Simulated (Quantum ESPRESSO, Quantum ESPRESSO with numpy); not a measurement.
# Band extrema and thermoelectric coefficients of Sr2TeSe (invented, alpha-NaFeO2 type), part 7 of 7

Aim: where do the bands of Sr2TeSe (invented, alpha-NaFeO2 type) have their extrema, how heavy are electrons and holes, and what Seebeck coefficient follows?

Quantum ESPRESSO 7.5; DFT PBE, scalar-relativistic, plane waves, GBRV ultrasoft pseudopotentials.

So far. Step 6 (Bands along a path): The path shows an indirect gap of 1.80 eV (valence top at Γ, conduction bottom at F). The least direct gap is 2.42 eV. Step 7 (Curvature at the band edges): The refined gap is 1.800 eV, within a few meV of the value on the ground-state mesh. Spin–orbit coupling is left out, and with these heavy atoms it can move the edges and change the masses.

## (8) Transport from the interpolated bands

The bands are interpolated by star functions and summed on a fine mesh. With rigid bands and one relaxation time τ, the Seebeck coefficient is free of τ and the conductivities scale with it.

This step: DFT PBE, scalar-relativistic, plane waves, GBRV ultrasoft pseudopotentials (Quantum ESPRESSO with numpy post-processing).

Numbers from this step:

```
hole density-of-states mass at 300 K     : 1.08 m_e, all valleys
electron density-of-states mass at 300 K : 1 m_e, all valleys; rough where light
gap used                                 : 1.800 eV
```

Rigid bands, constant relaxation time; rows that the mesh does not resolve are left out; y agrees with x. Transport, by row, the first 40 of 48 rows:

```
T (K)  doping (cm^-3, + holes)  mu - E_VBM (eV)  S x (uV/K)  S z (uV/K)  sigma/tau x (1/(Ω m s))  sigma/tau z (1/(Ω m s))  kappa_e/tau x (W/(m K s))  kappa_e/tau z (W/(m K s))  S² sigma/tau x (W/(m K² s))  S² sigma/tau z (W/(m K² s))  R_H, B along z (cm³/C)  Lorenz number (1e-8 V²/K²)  conductivity mass (m_e)  minority/majority carriers  mean S with tau ~ 1/DOS (uV/K)
  300                 -1.00e21            2.149       -31.3       -31.5                  6.22e19                  6.29e19                    4.49e14                    4.51e14                      6.08e10                      6.24e10                -0.00543                         2.4                    0.452                    2.20e-38                             -18
  300                 -3.00e20            1.962       -61.6       -63.2                  2.08e19                  2.03e19                    1.43e14                    1.41e14                      7.91e10                      8.12e10                 -0.0181                        2.29                    0.409                    1.00e-34                           -36.6
  300                 -1.00e20            1.872      -115.1      -115.9                  7.42e18                  7.14e18                    4.62e13                    4.49e13                      9.82e10                      9.59e10                 -0.0543                        2.08                    0.385                    1.00e-32                           -81.5
  300                 -3.00e19            1.816      -199.7      -200.2                  2.28e18                  2.20e18                    1.30e13                    1.26e13                      9.11e10                      8.80e10                   -0.18                         1.9                    0.375                    2.90e-31                          -160.5
  300                 -1.00e19             1.78      -288.5      -288.9                  7.67e17                  7.37e17                    4.21e12                    4.07e12                      6.39e10                      6.15e10                  -0.538                        1.83                    0.372                    3.50e-30                          -247.1
  300                 -3.00e18            1.746      -390.2      -390.6                  2.31e17                  2.22e17                    1.25e12                    1.21e12                      3.51e10                      3.38e10                   -1.79                        1.81                    0.371                    4.40e-29                          -347.9
  300                 -1.00e18            1.717      -484.3      -484.7                  7.70e16                  7.39e16                    4.14e11                    4.00e11                      1.81e10                      1.74e10                   -5.37                         1.8                    0.371                    4.10e-28                          -441.7
  300                 -1.00e17            1.657      -682.4      -682.9                  7.70e15                  7.40e15                    4.13e10                    4.00e10                       3.59e9                       3.45e9                   -53.7                        1.79                    0.371                    4.10e-26                          -639.7
  300                  1.00e17           0.1457       701.8       703.7                  4.57e15                  2.81e15                    2.55e10                    1.59e10                       2.25e9                       1.39e9                     101                        1.87                    0.707                    4.10e-26                           643.2
  300                  1.00e18           0.0859       503.7       505.6                  4.57e16                  2.81e16                    2.55e11                    1.59e11                      1.16e10                       7.18e9                    10.1                        1.87                    0.708                    4.10e-28                           445.2
  300                  3.00e18           0.0569       409.7       411.6                  1.37e17                  8.41e16                    7.67e11                    4.77e11                      2.30e10                      1.43e10                    3.36                        1.88                    0.709                    4.40e-29                           351.5
  300                  1.00e19           0.0237       308.4       310.3                  4.53e17                  2.79e17                    2.57e12                    1.60e12                      4.31e10                      2.68e10                   0.999                        1.89                    0.714                    3.70e-30                           250.9
  300                  3.00e19          -0.0103       220.2       222.1                  1.34e18                  8.25e17                    7.76e12                    4.83e12                      6.47e10                      4.07e10                   0.324                        1.94                    0.726                    3.30e-31                           164.8
  300                  1.00e20          -0.0594       135.7       137.2                  4.22e18                  2.63e18                    2.62e13                    1.63e13                      7.77e10                      4.95e10                  0.0899                        2.07                    0.764                    1.50e-32                            85.1
  300                  3.00e20          -0.1284        79.5        80.5                  1.13e19                  7.12e18                    7.63e13                    4.80e13                      7.14e10                      4.61e10                  0.0261                        2.25                    0.854                    3.40e-34                            35.2
  300                  1.00e21          -0.2481        47.5        42.8                  3.00e19                  1.92e19                    2.17e14                    1.26e14                      6.76e10                      3.50e10                 0.00676                        2.36                     1.07                    9.90e-37                             5.2
  600                 -1.00e21            2.143       -61.4       -61.1                  6.20e19                  6.23e19                    8.61e14                    8.50e14                      2.33e11                      2.33e11                -0.00544                         2.3                    0.454                    9.40e-20                           -36.1
  600                 -3.00e20            1.948      -115.4      -117.7                  2.03e19                  2.00e19                    2.58e14                    2.55e14                      2.71e11                      2.77e11                 -0.0181                        2.12                    0.418                    1.40e-17                           -77.3
  600                 -1.00e20            1.844      -188.9        -191                  7.10e18                  6.91e18                    8.30e13                    8.19e13                      2.54e11                      2.52e11                 -0.0544                        1.96                      0.4                    3.00e-16                            -145
  600                 -3.00e19            1.764      -284.3      -286.1                  2.17e18                  2.10e18                    2.43e13                    2.39e13                      1.76e11                      1.72e11                  -0.181                        1.87                    0.393                    4.80e-15                          -237.9
  600                 -1.00e19            1.702      -376.5      -378.3                  7.28e17                  7.05e17                    8.01e12                    7.89e12                      1.03e11                      1.01e11                  -0.543                        1.84                    0.391                    4.70e-14                          -329.3
  600                 -3.00e18            1.638      -479.4      -481.1                  2.19e17                  2.12e17                    2.39e12                    2.36e12                      5.03e10                      4.90e10                   -1.81                        1.83                    0.391                    5.50e-13                          -431.9
  600                 -1.00e18             1.58      -573.8      -575.5                  7.30e16                  7.06e16                    7.97e11                    7.85e11                      2.40e10                      2.34e10                   -5.43                        1.83                     0.39                    5.00e-12                          -526.2
  600                 -1.00e17            1.461      -772.2      -773.9                  7.30e15                  7.07e15                    7.97e10                    7.85e10                       4.35e9                       4.23e9                   -54.3                        1.83                     0.39                    5.00e-10                          -724.5
  600                  1.00e17           0.3536       807.1       805.8                  3.92e15                  2.43e15                    4.54e10                    2.60e10                       2.55e9                       1.58e9                    89.8                         1.9                    0.824                    5.00e-10                           735.7
  600                  1.00e18           0.2344       608.8       607.5                  3.91e16                  2.43e16                    4.54e11                    2.60e11                      1.45e10                       8.97e9                    8.98                         1.9                    0.824                    5.00e-12                           537.4
  600                  3.00e18           0.1773       514.4         513                  1.17e17                  7.28e16                    1.36e12                    7.78e11                      3.10e10                      1.92e10                    2.99                         1.9                    0.825                    5.50e-13                           443.1
  600                  1.00e19           0.1139       411.6       410.1                  3.90e17                  2.42e17                    4.54e12                    2.59e12                      6.60e10                      4.07e10                   0.893                        1.91                    0.828                    4.80e-14                           340.3
  600                  3.00e19           0.0539       319.6       317.8                  1.16e18                  7.19e17                    1.36e13                    7.74e12                      1.18e11                      7.26e10                   0.294                        1.92                    0.837                    5.00e-15                           248.5
  600                  1.00e20          -0.0191       224.3       221.7                  3.73e18                  2.32e18                    4.52e13                    2.54e13                      1.87e11                      1.14e11                  0.0849                        1.97                    0.865                    3.70e-16                           153.7
  600                  3.00e20          -0.1022       150.1       144.6                  1.03e19                  6.41e18                    1.32e14                    7.19e13                      2.32e11                      1.34e11                  0.0262                        2.08                    0.939                    2.50e-17                            79.7
  600                  1.00e21          -0.2293        93.8        75.8                  2.86e19                  1.70e19                    3.93e14                    1.91e14                      2.51e11                      9.78e10                 0.00704                         2.2                     1.14                    6.30e-19                            23.3
  900                 -1.00e21            2.131       -88.9       -88.2                  6.15e19                  6.15e19                    1.21e15                    1.20e15                      4.86e11                      4.79e11                -0.00544                        2.18                    0.458                    2.40e-13                           -54.5
  900                 -3.00e20            1.923      -158.1      -159.8                  1.98e19                  1.96e19                    3.61e14                    3.55e14                      4.95e11                      5.00e11                 -0.0182                        2.02                    0.428                    1.20e-11                          -113.3
  900                 -1.00e20              1.8      -239.5      -241.6                  6.83e18                  6.70e18                    1.18e14                    1.16e14                      3.92e11                      3.91e11                 -0.0545                        1.92                    0.415                    1.70e-10                          -190.6
  900                 -3.00e19            1.692      -338.2      -340.3                  2.08e18                  2.03e18                    3.49e13                    3.44e13                      2.38e11                      2.35e11                  -0.182                        1.87                     0.41                     2.30e-9                          -287.8
  900                 -1.00e19            1.603      -431.4      -433.5                  6.95e17                  6.79e17                    1.16e13                    1.14e13                      1.29e11                      1.28e11                  -0.545                        1.86                    0.408                     2.20e-8                          -380.5
  900                 -3.00e18            1.508      -534.6      -536.7                  2.09e17                  2.04e17                    3.47e12                    3.42e12                      5.97e10                      5.88e10                   -1.82                        1.85                    0.408                     2.40e-7                          -483.6
  900                 -1.00e18            1.422      -629.2      -631.2                  6.96e16                  6.80e16                    1.16e12                    1.14e12                      2.76e10                      2.71e10                   -5.45                        1.85                    0.408                     2.20e-6                            -578
  900                 -1.00e17            1.244      -827.2      -829.4                  6.97e15                  6.81e15                    1.20e11                    1.16e11                       4.77e9                       4.68e9                   -54.4                        1.91                    0.408                     2.20e-4                          -776.2
```

Mean of the diagonal. Table of Seebeck coefficient by p-type doping:

```csv
p-type doping (cm^-3),300 K (μV/K),600 K (μV/K),900 K (μV/K)
1.0e17,702,807,872
1.0e18,504,608,675
3.0e18,410,514,581
1.0e19,309,411,478
3.0e19,221,319,384
1.0e20,136,223,285
3.0e20,79.8,148,202
1.0e21,45.9,87.8,127
```

The density of states has structure finer than the step of the table below, so its rows give means over 0.2 eV, whole bins alone (the curve runs from -1.5 to 3.28 eV). Peaks (eV: height): -1.36: 15.2, -1.22: 10.0.

Density of states against energy, zero at the valence-band maximum; means over each step:

```csv
energy (eV),density of states (states/eV/cell)
-1.4,9.59
-1.2,8.06
-1.0,6.46
-0.8,4.72
-0.6,3.98
-0.4,2.27
-0.2,0.867
0.0,0.119
0.2,0
0.4,0
0.6,0
0.8,0
1.0,0
1.2,0
1.4,0
1.6,0
1.8,0.0963
2.0,0.436
2.2,0.698
2.4,0.923
2.6,1.20
2.8,1.68
3.0,2.16
```

Settings: bands on 12×12×12 points, 1088 star functions (5 a point), sums on 81×81×81; no shift of the gap.

The thermal density-of-states mass of electrons, 1 mₑ, agrees with 0.96 mₑ from the curvature and the valley count.

## (9) What came out

* gap: 1.800 eV, indirect
* valence-band maximum: Γ
* conduction-band minimum: F
* electron masses (mₑ): 0.27, 0.279, 1.3
* electron valleys: 3
* hole masses along [100], from the top branch down (mₑ): 0.884, 0.19
* hole masses along [001], from the top branch down (mₑ): 0.841, 0.841
* Seebeck coefficient at 300 K, n-type 1e19 cm⁻³ (x, y, z): -288, -288, -289 µV/K
* Seebeck coefficient at 300 K, p-type 1e19 cm⁻³ (x, y, z): 308, 308, 310 µV/K

In words: Sr2TeSe (invented, alpha-NaFeO2 type) has an indirect gap of 1.80 eV at this level, from Γ to F, with conductivity masses of 0.37 mₑ (from the curvature) for electrons and 0.71 mₑ (thermal average) for holes. The conduction valley is strongly anisotropic: its heaviest mass is 4.8 times its lightest. The valence top is 2-fold degenerate, so holes have several branches whose masses depend on direction. At 1e20 cm⁻³ and 300 K the power factor over τ is larger for electrons, by a factor of 1.4; equal relaxation times are assumed, which favours heavy bands. Between 1e17 and 1e18 cm⁻³ the Seebeck coefficient of holes falls by 198 µV/K, the (k/e) ln 10 = 198 µV/K a decade of a non-degenerate gas. The Lorenz number goes from 1.87 there (1.86 for one parabolic band at constant τ) to 2.36 at 1e21 cm⁻³, near the degenerate limit of 2.44, in 1e-8 V²/K². Semilocal functionals usually give gaps that are too small, and light masses that are too light along with them. Spin–orbit coupling is left out, which can shift and split bands of the heavier elements. The structure was built on a prototype and is not known to exist; its stability against other structures was not tested.

Wall times in the study that this comes from, which may hold more runs than are used here (Quantum ESPRESSO's pw.x, PBE, Sr2TeSe, 4 atoms, cutoff 40 Ry), all on 4 MPI ranks of Arm Neoverse V1, shared host:

| run | k-mesh | dense mesh | runs | wall time |
| --- | --- | --- | --- | --- |
| SCF | 6×6×6 | – | 2 | 35 to 44 s each |
| cell relaxation | 6×6×6 | – | 1 | 6.8 min |
| states at fixed density | 12×12×12 | 12×12×12 | 1 | 3.6 min |
| bands at fixed density | – | – | 2 | 64 s to 2.4 min each |

Each time is that of one step. Some steps read the files of earlier runs, which need not all be listed here.

[Launcher and loader lines and one remark on files are left out of these logs.]

[Logs are printed without paths, hosts, clocks, repeated set-up lines and the standing remarks that a program may print on its own settings, such as how far it seeks lower states.]

[Hosts, paths, dates, database ids (printed as entryN), source tags and the programs' standing remarks are cut or masked in the printed files.]
